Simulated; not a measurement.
**Phonons of AlVAg in the AlB2 type**

The plan: relax AlVAg in the AlB2 type, check its phonons, and, if the lattice is stable, compute its Eliashberg function and ρ(T).

Program: an electronic-structure code. Level of theory: DFT PBE, scalar-relativistic, plane waves, PAW; PAW set soft_1. Results are calculated unless marked as measured.

The structure was built from a prototype and need not be the compound's stable phase.

## 1. Set-up

Symmetry: P-6m2, No. 187, hexagonal system. Conventional cell: a = 3.738 Å, b = 3.738 Å, c = 3.925 Å, α = 90.00°, β = 90.00°, γ = 120.00°. V has 6 Ag at 2.92 Å and 6 Al at 2.92 Å nearest. Nearest to Al lie 3 Ag at 2.16 Å and 6 V at 2.92 Å. Ag has 3 Al at 2.16 Å and 6 V at 2.92 Å nearest. Farther neighbours are not listed.

## 2. Rough relaxation

Large forces or a large pressure at the start call for a first relaxation with loose thresholds.

File input.yaml:

```yaml
crystal:
  lattice:
    - [3.73774, 0.0, 0.0]
    - [-1.86887, 3.23697, 0.0]
    - [0.0, 0.0, 3.92462]
  atoms:
    - { symbol: V, position: [0.0, 0.0, 0.0] }
    - { symbol: Al, position: [0.33333333, 0.66666667, 0.5] }
    - { symbol: Ag, position: [0.66666667, 0.33333333, 0.5] }
kpoints:
  mp_grid: { grid: [6, 6, 6] }
hamiltonian:
  xc: pbe
  pseudopotentials: { kind: paw, paw: { folder: soft_1 } }
scf:
  occupations: { method: gaussian, width: 0.1 }
output:
  forces: true
  stress: true
  eigenvalues: true
relax:
  adjacent_minimum: "off"
  f_tol: 0.05
  max_steps: 80
  cell: { stress_tol: 0.5 }
```

The run is started by

```
dft run input.yaml --threads 4 --pin off --max-ram 12288MiB --backend cpu --events-out ev --progress --plain --runs-dir out
```

Numbers of over 12 decimals in the logs are rounded to 6 here.

Output:

```text
The last accepted step is kept in <dir> (removed where the run ends without a failure and the disk answers)
Engine: dft, aarch64-unknown-linux-gnu
Pseudopotentials: kind: paw
Pseudopotential: V, paw, valence charge 13, recommended cutoff 420 eV (normal), soft_1/V.paw
Pseudopotential: Al, paw, valence charge 3, recommended cutoff 420 eV (normal), soft_1/Al.paw
Pseudopotential: Ag, paw, valence charge 19, recommended cutoff 420 eV (normal), soft_1/Ag.paw
Functional definition: PBE
  parameter kappa = 0.804
  parameter beta = 0.066725
  exchange = pbe_x(kappa = kappa, mu = beta*pi^2/3)
  correlation = pbe_c(beta = beta)
Crystal: 3 atoms, lattice volume = 47.484 Å³
Basis set: ecut = 420 eV, 925 PW (Γ), exchange–correlation on 50×50×54 points (8 copies of the dense FFT grid, shifted against one another)
Bands: 22, of which v1, the nominal top of the filled ones, is band 18 counted from 1 (17 counted from 0)
Symmetry: 12 space group operations
Space group: P-6m2 (ITA 187), of the structure as read, at distance tolerance 3.6e-5 Å
k-points: 28 of 216 (time reversal used)
Non-local potential: V, projectors of the file, l = 0: 3, l = 1: 2, l = 2: 3, l = 3: 1
Non-local potential: Al, projectors of the file, l = 0: 2, l = 1: 2, l = 2: 1
Non-local potential: Ag, projectors of the file, l = 0: 3, l = 1: 2, l = 2: 2, l = 3: 1
PAW form: soft (Blöchl's): semilocal exchange-correlation on the pseudo side does not see the compensation charge
PAW one-centre angular grid: V, 590 points (default); XC on 64 Gauss nodes
PAW one-centre angular grid: Al, 110 points (default); XC on 64 Gauss nodes
PAW one-centre angular grid: Ag, 590 points (default); XC on 64 Gauss nodes
Initial density: superposition of atomic densities (chi_scale 0.1, normalization cell, long waves kept (reshape's long-wave potential 0.00 eV rms))
Initial wavefunctions: pseudopotential atomic-orbital guess
Functional: x = pbe(κ = 0.804, μ = 0.219515), c = pbe(β = 0.066725)
SCF iter   1: F=—  HF=-11040.455345 eV  |F-HF|=—  |Δ(HF+E_count)|=         —  Δρ=1.69e-1  dr2=1.92e1  ethr=3.10e-3  ⟨swp⟩=4.6  Hψ=2369  notcnv=0
preconditioner: auto → Kerker (q_TF=auto, 2.593 Å⁻¹)  [metal: Δε(μ)=0.051 eV  Ē_g=5.019 eV  σ=0.100 eV  W_gap=0.28  n_scr=20 (ndim 8)  ℏωp=23.5 eV  f_vac=0.000  D(μ)=3.82/eV (n_scr^D=52)]
SCF iter   2: F=—  HF=-11038.247000 eV  |F-HF|=—  |Δ(HF+E_count)|=    2.21e0  Δρ=7.17e-2  dr2=4.16e0  ethr=3.10e-3  ⟨swp⟩=2.0  Hψ=1401  notcnv=0  defer=2
SCF iter   3: F=—  HF=-11037.614018 eV  |F-HF|=—  |Δ(HF+E_count)|=   6.33e-1  Δρ=2.16e-2  dr2=4.66e-1  ethr=3.10e-3  ⟨swp⟩=2.1  Hψ=1156  notcnv=0  defer=3
SCF iter   4: F=—  HF=-11037.522427 eV  |F-HF|=—  |Δ(HF+E_count)|=   9.16e-2  Δρ=3.45e-3  dr2=8.34e-3  ethr=1.33e-3  ⟨swp⟩=2.0  Hψ=962  notcnv=0  defer=2
SCF iter   5: F=—  HF=-11037.520809 eV  |F-HF|=—  |Δ(HF+E_count)|=   1.62e-3  Δρ=1.39e-3  dr2=1.02e-3  ethr=2.38e-5  ⟨swp⟩=2.1  Hψ=885  notcnv=0  defer=2
SCF iter   6: F=—  HF=-11037.520663 eV  |F-HF|=—  |Δ(HF+E_count)|=   1.46e-4  Δρ=2.70e-4  dr2=3.81e-5  ethr=2.91e-6  ⟨swp⟩=2.8  Hψ=1058  notcnv=0  defer=2
SCF iter   7: F=—  HF=-11037.520756 eV  |F-HF|=—  |Δ(HF+E_count)|=   9.22e-5  Δρ=8.83e-5  dr2=3.76e-6  ethr=1.09e-7  ⟨swp⟩=2.0  Hψ=670  notcnv=0  defer=2
SCF iter   8: F=—  HF=-11037.520755 eV  |F-HF|=—  |Δ(HF+E_count)|=   5.78e-7  Δρ=4.74e-5  dr2=6.98e-7  ethr=1.07e-8  ⟨swp⟩=2.4  Hψ=979  notcnv=0  defer=2
SCF iter   9: F=-11037.520755 eV  HF=-11037.520755 eV  |F-HF|=3.00e-8  |Δ(HF+E_count)|=   1.60e-7  Δρ=1.44e-5  dr2=7.12e-8  ethr=2.86e-10  ⟨swp⟩=3.5  Hψ=2244  notcnv=0
SCF 1 converged in 9 iterations: F = -11037.520755 eV  dr2 = 7.12e-8
  greatest PAW one-centre occupation: 1.002 electrons in one spin orbital (limit 2), on the Ag atom at site 2 (counted from 0), in its partial waves of l = 0
relax step   1: F+E_penalty+E_count = -11037.52075483 eV  Δ(F+E_penalty+E_count) = +0.000e0 eV  max|allowed force component| = 1.789e-16 eV/Å  Δτ_max = 0.0000 Å  P = +21.281 GPa  Ω = 47.484 Å³  (9 SCF iters, dr2 threshold 1.00e-7 eV, accepted)
Crystal: 3 atoms, lattice volume = 50.224 Å³
Basis set: ecut = 420 eV, 997 PW (Γ), exchange–correlation on 50×50×54 points (8 copies of the dense FFT grid, shifted against one another)
Initial density: handed on by an earlier stage of this run
Initial wavefunctions: those handed on with the density
iter 1 solved again at ethr=2.16e-4 eV; its pass at ethr=3.10e-3 eV (dr2=7.55e-2 eV) is discarded
SCF iter   1: F=—  HF=-11038.476461 eV  |F-HF|=—  |Δ(HF+E_count)|=         —  Δρ=1.04e-2  dr2=7.54e-2  ethr=2.16e-4  ⟨swp⟩=1.0  Hψ=3531  notcnv=0
preconditioner: auto → Kerker (q_TF=auto, 2.569 Å⁻¹)  [metal: Δε(μ)=0.067 eV  Ē_g=6.181 eV  σ=0.100 eV  W_gap=0.37  n_scr=20 (ndim 8)  ℏωp=22.8 eV  f_vac=0.000  D(μ)=3.03/eV (n_scr^D=26)]
SCF iter   2: F=—  HF=-11038.460495 eV  |F-HF|=—  |Δ(HF+E_count)|=   1.60e-2  Δρ=4.49e-3  dr2=1.43e-2  ethr=2.15e-4  ⟨swp⟩=2.0  Hψ=734  notcnv=0
SCF iter   3: F=—  HF=-11038.457410 eV  |F-HF|=—  |Δ(HF+E_count)|=   3.09e-3  Δρ=1.55e-3  dr2=1.76e-3  ethr=4.08e-5  ⟨swp⟩=2.0  Hψ=793  notcnv=0
SCF iter   4: F=—  HF=-11038.456982 eV  |F-HF|=—  |Δ(HF+E_count)|=   4.28e-4  Δρ=3.41e-4  dr2=9.26e-5  ethr=5.03e-6  ⟨swp⟩=2.0  Hψ=871  notcnv=0
SCF iter   5: F=—  HF=-11038.456902 eV  |F-HF|=—  |Δ(HF+E_count)|=   8.03e-5  Δρ=1.10e-4  dr2=5.92e-6  ethr=2.65e-7  ⟨swp⟩=2.0  Hψ=920  notcnv=0
SCF iter   6: F=—  HF=-11038.456900 eV  |F-HF|=—  |Δ(HF+E_count)|=   1.44e-6  Δρ=4.28e-5  dr2=7.43e-7  ethr=1.69e-8  ⟨swp⟩=2.0  Hψ=858  notcnv=0
SCF iter   7: F=-11038.456900 eV  HF=-11038.456900 eV  |F-HF|=5.36e-9  |Δ(HF+E_count)|=   2.32e-7  Δρ=9.83e-6  dr2=4.15e-8  ethr=8.57e-10  ⟨swp⟩=5.1  Hψ=2391  notcnv=0
SCF 2 converged in 7 iterations: F = -11038.456900 eV  dr2 = 4.15e-8
relax step   2: F+E_penalty+E_count = -11038.45689991 eV  Δ(F+E_penalty+E_count) = -9.361e-1 eV  max|allowed force component| = 1.110e-16 eV/Å  Δτ_max = 0.0000 Å  P = +7.288 GPa  Ω = 50.224 Å³  energy of the carried Pulay correction = -1.456e-3 eV  (7 SCF iters, dr2 threshold 3.00e-7 eV, accepted)
Crystal: 3 atoms, lattice volume = 50.254 Å³
Basis set: ecut = 420 eV, 959 PW (Γ), exchange–correlation on 50×50×54 points (8 copies of the dense FFT grid, shifted against one another)
iter 1 solved again at ethr=2.93e-5 eV; its pass at ethr=3.10e-3 eV (dr2=1.03e-2 eV) is discarded
SCF iter   1: F=—  HF=-11038.934849 eV  |F-HF|=—  |Δ(HF+E_count)|=         —  Δρ=6.13e-3  dr2=1.03e-2  ethr=2.93e-5  ⟨swp⟩=2.0  Hψ=3251  notcnv=0
[...]
[... from here on, the SCF cycles and remarks between the steps are left out ...]
relax step   4: F+E_penalty+E_count = -11039.32530528 eV  Δ(F+E_penalty+E_count) = -3.914e-1 eV  max|allowed force component| = 1.203e-16 eV/Å  Δτ_max = 0.0000 Å  P = +1.322 GPa  Ω = 49.547 Å³  energy of the carried Pulay correction = -1.177e-3 eV  (6 SCF iters, dr2 threshold 3.00e-7 eV, accepted)
relax step   5: F+E_penalty+E_count = -11039.67630396 eV  Δ(F+E_penalty+E_count) = -3.510e-1 eV  max|allowed force component| = 2.005e-16 eV/Å  Δτ_max = 0.0000 Å  P = +0.856 GPa  Ω = 48.372 Å³  energy of the carried Pulay correction = -5.979e-4 eV  (6 SCF iters, dr2 threshold 3.00e-7 eV, accepted)
relax step   6: F+E_penalty+E_count = -11039.93732505 eV  Δ(F+E_penalty+E_count) = -2.610e-1 eV  max|allowed force component| = 5.860e-17 eV/Å  Δτ_max = 0.0000 Å  P = +1.711 GPa  Ω = 46.993 Å³  energy of the carried Pulay correction = +1.063e-4 eV  (6 SCF iters, dr2 threshold 3.00e-7 eV, accepted)
relax step   7: F+E_penalty+E_count = -11040.05923207 eV  Δ(F+E_penalty+E_count) = -1.219e-1 eV  max|allowed force component| = 8.018e-17 eV/Å  Δτ_max = 0.0000 Å  P = -1.183 GPa  Ω = 47.191 Å³  energy of the carried Pulay correction = -2.831e-5 eV  (6 SCF iters, dr2 threshold 3.00e-7 eV, accepted)
relax step   8: F+E_penalty+E_count = -11040.06469478 eV  Δ(F+E_penalty+E_count) = -5.463e-3 eV  max|allowed force component| = 2.467e-17 eV/Å  Δτ_max = 0.0000 Å  P = +0.263 GPa  Ω = 46.558 Å³  energy of the carried Pulay correction = +3.069e-4 eV  (6 SCF iters, dr2 threshold 3.00e-7 eV, accepted)
relax step   9: F+E_penalty+E_count = -11040.06496239 eV  Δ(F+E_penalty+E_count) = -2.676e-4 eV  max|allowed force component| = 1.187e-16 eV/Å  Δτ_max = 0.0000 Å  P = -0.018 GPa  Ω = 46.679 Å³  energy of the carried Pulay correction = +2.427e-4 eV  (6 SCF iters, dr2 threshold 3.00e-7 eV, accepted)
relax step  10: F+E_penalty+E_count = -11040.10635097 eV  Δ(F+E_penalty+E_count) = -4.139e-2 eV  max|allowed force component| = 1.372e-16 eV/Å  Δτ_max = 0.0000 Å  P = +1.340 GPa  Ω = 46.679 Å³  stress off target by 2.00e0 GPa  SCF on the basis re-selected at this cell (its energy is not comparable with the rows above)  (7 SCF iters)
relax step  11: F+E_penalty+E_count = -11040.11026685 eV  Δ(F+E_penalty+E_count) = -3.916e-3 eV  max|allowed force component| = 9.252e-17 eV/Å  Δτ_max = 0.0000 Å  P = +0.192 GPa  Ω = 47.055 Å³  energy of the carried Pulay correction = -2.134e-4 eV  (6 SCF iters, dr2 threshold 3.00e-7 eV, accepted)
iter 1 solved again at ethr=2.88e-8 eV; its pass at ethr=3.10e-3 eV (dr2=1.01e-5 eV) is discarded
SCF iter   1: F=—  HF=-11040.110459 eV  |F-HF|=—  |Δ(HF+E_count)|=         —  Δρ=1.36e-4  dr2=2.09e-7  ethr=2.88e-8  ⟨swp⟩=3.0  Hψ=3963  notcnv=0
preconditioner: auto → none  [metal: Δε(μ)=0.005 eV  Ē_g=5.951 eV  σ=0.100 eV  W_gap=0.03  n_scr=8 (ndim 8)  ℏωp=23.6 eV  f_vac=0.000  D(μ)=4.91/eV (n_scr^D=56)]
SCF iter   2: F=—  HF=-11040.110485 eV  |F-HF|=—  |Δ(HF+E_count)|=   2.63e-5  Δρ=6.80e-5  dr2=5.27e-8  ethr=5.98e-10  ⟨swp⟩=2.0  Hψ=865  notcnv=0
SCF iter   3: F=—  HF=-11040.110491 eV  |F-HF|=—  |Δ(HF+E_count)|=   5.36e-6  Δρ=7.61e-6  dr2=9.72e-9  ethr=1.51e-10  ⟨swp⟩=2.2  Hψ=790  notcnv=0
iter 4 did not close the SCF: its close was put off for the readings that it lacked (scf_convergence_deferred on its scf_iter line)
SCF iter   4: F=-11040.110491 eV  HF=-11040.110491 eV  |F-HF|=2.33e-10  |Δ(HF+E_count)|=   3.87e-8  Δρ=6.48e-7  dr2=7.98e-11  ethr=2.78e-11  ⟨swp⟩=2.1  Hψ=958  notcnv=0
iter 5 did not close the SCF: its close was put off for the readings that it lacked (scf_convergence_deferred on its scf_iter line)
SCF iter   5: F=-11040.110491 eV  HF=-11040.110491 eV  |F-HF|=1.27e-11  |Δ(HF+E_count)|=  2.31e-10  Δρ=2.13e-7  dr2=1.31e-11  ethr=1.00e-12  ⟨swp⟩=1.0  Hψ=616  notcnv=0
iter 6 did not close the SCF: its close was put off for the readings that it lacked (scf_convergence_deferred on its scf_iter line)
SCF iter   6: F=-11040.110491 eV  HF=-11040.110491 eV  |F-HF|=3.64e-12  |Δ(HF+E_count)|=  1.82e-11  Δρ=2.78e-8  dr2=1.65e-13  ethr=1.00e-12  ⟨swp⟩=1.0  Hψ=616  notcnv=0
iter 7 did not close the SCF: its close was put off for the readings that it lacked (scf_convergence_deferred on its scf_iter line)
SCF iter   7: F=-11040.110491 eV  HF=-11040.110491 eV  |F-HF|=1.82e-12  |Δ(HF+E_count)|=  3.64e-12  Δρ=7.94e-9  dr2=1.89e-14  ethr=1.00e-12  ⟨swp⟩=1.0  Hψ=616  notcnv=0
SCF iter   8: F=-11040.110491 eV  HF=-11040.110491 eV  |F-HF|=1.82e-12  |Δ(HF+E_count)|=    0.00e0  Δρ=2.00e-9  dr2=1.13e-15  ethr=1.00e-12  ⟨swp⟩=1.0  Hψ=1344  notcnv=0
SCF 12 converged in 8 iterations: F = -11040.110491 eV  dr2 = 1.13e-15
relax step  12: F+E_penalty+E_count = -11040.11049083 eV  Δ(F+E_penalty+E_count) = -2.240e-4 eV  max|allowed force component| = 1.018e-16 eV/Å  Δτ_max = 0.0000 Å  P = +0.193 GPa  Ω = 47.055 Å³  stress off target by 2.92e-1 GPa  SCF on the basis re-selected at this cell (its energy is not comparable with the rows above)  (8 SCF iters)
basis re-selected at this cell: Δ(F+E_penalty+E_count) = -2.240e-4 eV, ΔP = +0.000 GPa vs the last step (what re-selecting the basis moved, of the pressure what is left beyond the Pulay correction that the steps carried, after the strain that the cell walked since its last selection, with what the two solves' SCF thresholds leave and, on support functions, any second-order correction that the steps lacked; it is no m [...]
SCF converged after 8 iterations
Free energy (F): -11040.110491 eV
Harris-Foulkes:  -11040.110491 eV  (|F-HF|=1.82e-12)
Internal energy: -11040.085947 eV  (E = F + TS)
E sigma→0 (E₀):  -11040.098219 eV
Entropy (-TS):   -0.024544 eV (-8.181 meV/atom)
Fermi energy:    13.927391 eV
--- Per-component energies (eV) ---
  E_band       = -471.003523
  E_kinetic    = 783.486290
  E_local      = -4041.592498  (includes V_loc(G=0)·N_el)
  E_nonlocal   = 121.936063
  E_hartree    = 1876.822997
  E_xc         = -312.082171
  E_vxc        = -376.440735  (∫ρ·V_xc dr)
  E_paw        = -5548.051859  (= ΣΔE_a)
  E_vpaw       = -712.040088  (= ΣTr[D̂ρ^β])
  E_aug_tail   = 0.001451  (compensation charges beyond the density's cutoff)
  E_ewald      = -3920.606220
  E_smearing   = -0.024544  (= −TS)
  E_closure    = -0.000000  (closes the sum)
  Σ components = -11040.110491   (vs F -11040.110491, Δ=0.00e0)
--- Forces (eV/Å), atoms counted from 1 ---
  atom   1  V      0.00000000    -0.00000000     0.00000000
  atom   2  Al     0.00000000    -0.00000000     0.00000000
  atom   3  Ag    -0.00000000     0.00000000    -0.00000000
  max |Σ_I F_I| component: 8.33e-17 eV/Å
--- Stress (GPa, compression-positive) ---
        0.292145      -0.000000      -0.000000
        0.000000       0.292145       0.000000
       -0.000000      -0.000000      -0.005918
  P = ⅓ Tr σ = 0.1928 GPa (1.928 kbar)
--- Band table (eV; the first three rows and the last of 28) ---
  k-point 0: bands = [... 14 lower, 12.2693, 12.2693, 12.7079, 15.2507, 15.2507, 16.3777, 16.9412, 16.9412]
  k-point 1: bands = [... 14 lower, 12.7913, 12.7913, 13.1733, 14.5268, 14.5268, 16.6381, 18.0890, 18.0890]
  k-point 2: bands = [... 14 lower, 13.3135, 13.6095, 13.6095, 13.8772, 13.8772, 16.5074, 18.1040, 18.4668]
  k-point 27: bands = [... 14 lower, 12.1862, 12.4092, 13.2467, 13.5366, 15.0651, 15.1973, 15.7122, 16.6096]
--- Relaxed structure (10 steps of the walk, 10 accepted, 2 SCFs on fresh bases) ---
  F+E_penalty+E_count = -11040.11049083 eV   max|allowed force component| = 1.018e-16 eV/Å   (the final SCF, on the basis selected at the relaxed cell)
  cell:  # Å, volume = 47.0547 Å³
    - [4.397514, 0, 0]
    - [-2.198757, 3.808359, -6.4429417223915884e-18]
    - [0, -7.811647159362504e-18, 2.809686]
  atoms:
    - { symbol: V, position: [0, 0, 0] }
    - { symbol: Al, position: [0.333333, 0.666667, 0.5] }
    - { symbol: Ag, position: [0.666667, 0.333333, 0.5] }
```

It took 11 s on 4 threads of Arm Neoverse V2, shared host; peak memory 0.38 GiB; 39 s of CPU time.

This run has no spin polarisation, although V can carry a moment.

Relaxation path:

```csv
step,energy less that of the first step (eV),largest force component (eV/Å),pressure (GPa),volume (Å³)
1,0.0000,0.0000,21.28,47.48
2,-0.9361,0.0000,7.29,50.22
3,-1.4131,0.0000,3.22,50.25
4,-1.8046,0.0000,1.32,49.55
5,-2.1555,0.0000,0.86,48.37
6,-2.4166,0.0000,1.71,46.99
7,-2.5385,0.0000,-1.18,47.19
8,-2.5439,0.0000,0.26,46.56
9,-2.5442,0.0000,-0.02,46.68
10*,-2.5856,0.0000,1.34,46.68
11,-2.5895,0.0000,0.19,47.05
12*,-2.5897,0.0000,0.19,47.05
```

Relaxation steps marked * repeat the geometry before them on a plane-wave basis chosen anew for their cell, so energy and pressure can jump there.

Forces are held to the 12 operations that the run works with; a distortion that breaks them can't arise in this run.

```csv
cell as run,before,after,change
a (Å),3.738,4.398,+17.7 %
b (Å),3.738,4.398,+17.7 %
c (Å),3.925,2.810,-28.4 %
volume (Å³/atom),15.83,15.68,-0.9 %
```

Final coordinates:

```xyz
3
Lattice="4.3975 0.0000 0.0000 -2.1988 3.8084 0.0000 0.0000 0.0000 2.8097" Properties=species:S:1:pos:R:3 pbc="T T T"
V     0.0000    0.0000    0.0000
Al    0.0000    2.5389    1.4048
Ag    2.1988    1.2695    1.4048
```

This step gave:

| Item | Value |
| --- | --- |
| pressure | 0.1928 GPa |
| volume per atom | 15.68 Å³/atom |
| metallic on mesh | yes |
| gap on the k-mesh | 0 eV |

The largest force is now zero by symmetry and the largest stress component 0.29 GPa.

## 3. Relaxation

The structure is brought to rest under this functional.

input.yaml, the sections that differ from step 2:

```yaml
crystal:
  lattice:
    - [4.3975144899, 0.0, 0.0]
    - [-2.1987572449, 3.8083592617, 0.0]
    - [0.0, 0.0, 2.8096860885]
  atoms:
    - { symbol: V, position: [0.0, 0.0, 0.0] }
    - { symbol: Al, position: [0.3333333333, 0.6666666667, 0.5] }
    - { symbol: Ag, position: [0.6666666667, 0.3333333333, 0.5] }
kpoints:
  mp_grid: { grid: [9, 9, 10] }
relax:
  adjacent_minimum: "off"
  f_tol: 0.005
  max_steps: 80
  cell: { stress_tol: 0.05 }
# hamiltonian, scf, output: as in step 2
```

Output:

```text
[the first part of the log is left out]
  E_vxc        = -376.367878  (∫ρ·V_xc dr)
  E_paw        = -5547.976145  (= ΣΔE_a)
  E_vpaw       = -711.908376  (= ΣTr[D̂ρ^β])
  E_aug_tail   = 0.001469  (compensation charges beyond the density's cutoff)
  E_ewald      = -3919.075934
  E_smearing   = -0.020678  (= −TS)
  E_closure    = 0.000000  (closes the sum)
  Σ components = -11040.102362   (vs F -11040.102362, Δ=0.00e0)
[...]
--- Stress (GPa, compression-positive) ---
        0.012024      -0.000000      -0.000000
        0.000000       0.012024       0.000000
       -0.000000       0.000000       0.000439
  P = ⅓ Tr σ = 0.0082 GPa (0.082 kbar)
--- Band table (eV; the first three rows and the last of 72) ---
[...]
--- Relaxed structure (3 steps of the walk, 3 accepted, 1 SCFs on fresh bases) ---
[...]
cell:  # Å, volume = 47.1723 Å³
    - [4.392413, -2.883401494485541e-11, 0.0]
    - [-2.196206, 3.803941, 0.0]
    - [0.0, 0.0, 2.823258]
  atoms:
    - { symbol: V, position: [0, 0, 0.0] }
    - { symbol: Al, position: [0.333333, 0.666667, 0.5] }
    - { symbol: Ag, position: [0.666667, 0.333333, 0.5] }
```

Run time: 8.9 s. Hardware: 4 threads; peak memory 0.45 GiB; 34 s of CPU time.

Step by step:

```csv
step,energy less that of the first step (eV),largest force component (eV/Å),pressure (GPa),volume (Å³)
1,0.0000,0.0000,0.29,47.05
2,-0.0004,0.0000,-0.28,47.28
3,-0.0005,0.0000,0.01,47.17
4,-0.0006,0.0000,0.01,47.17
```

The log counts 1 steps on a newly chosen plane-wave basis, not all of them marked here; energy and pressure can jump at such steps.

```csv
"conventional cell, symmetrised",before,after,change
a (Å),4.398,4.392,-0.1 %
b (Å),4.398,4.392,-0.1 %
c (Å),2.810,2.823,+0.5 %
volume (Å³/atom),15.68,15.72,+0.3 %
```

The relaxed structure:

```xyz
3
Lattice="4.3924 0.0000 0.0000 -2.1962 3.8039 0.0000 0.0000 0.0000 2.8233" Properties=species:S:1:pos:R:3 pbc="T T T"
V     0.0000    0.0000    0.0000
Al    0.0000    2.5360    1.4116
Ag    2.1962    1.2680    1.4116
```

This step gave:

```
pressure        : 0.008162 GPa
volume per atom : 15.72 Å³/atom
```

The largest force is now zero by symmetry and the largest stress component 0.012 GPa.

[end of part 1 of 2]

[Logs are printed without paths, hosts, clocks, repeated set-up lines and the standing remarks that a program may print on its own settings, such as how far it seeks lower states.]

[Hosts, paths, dates, database ids (printed as entryN), source tags and the programs' standing remarks are cut or masked in the printed files.]
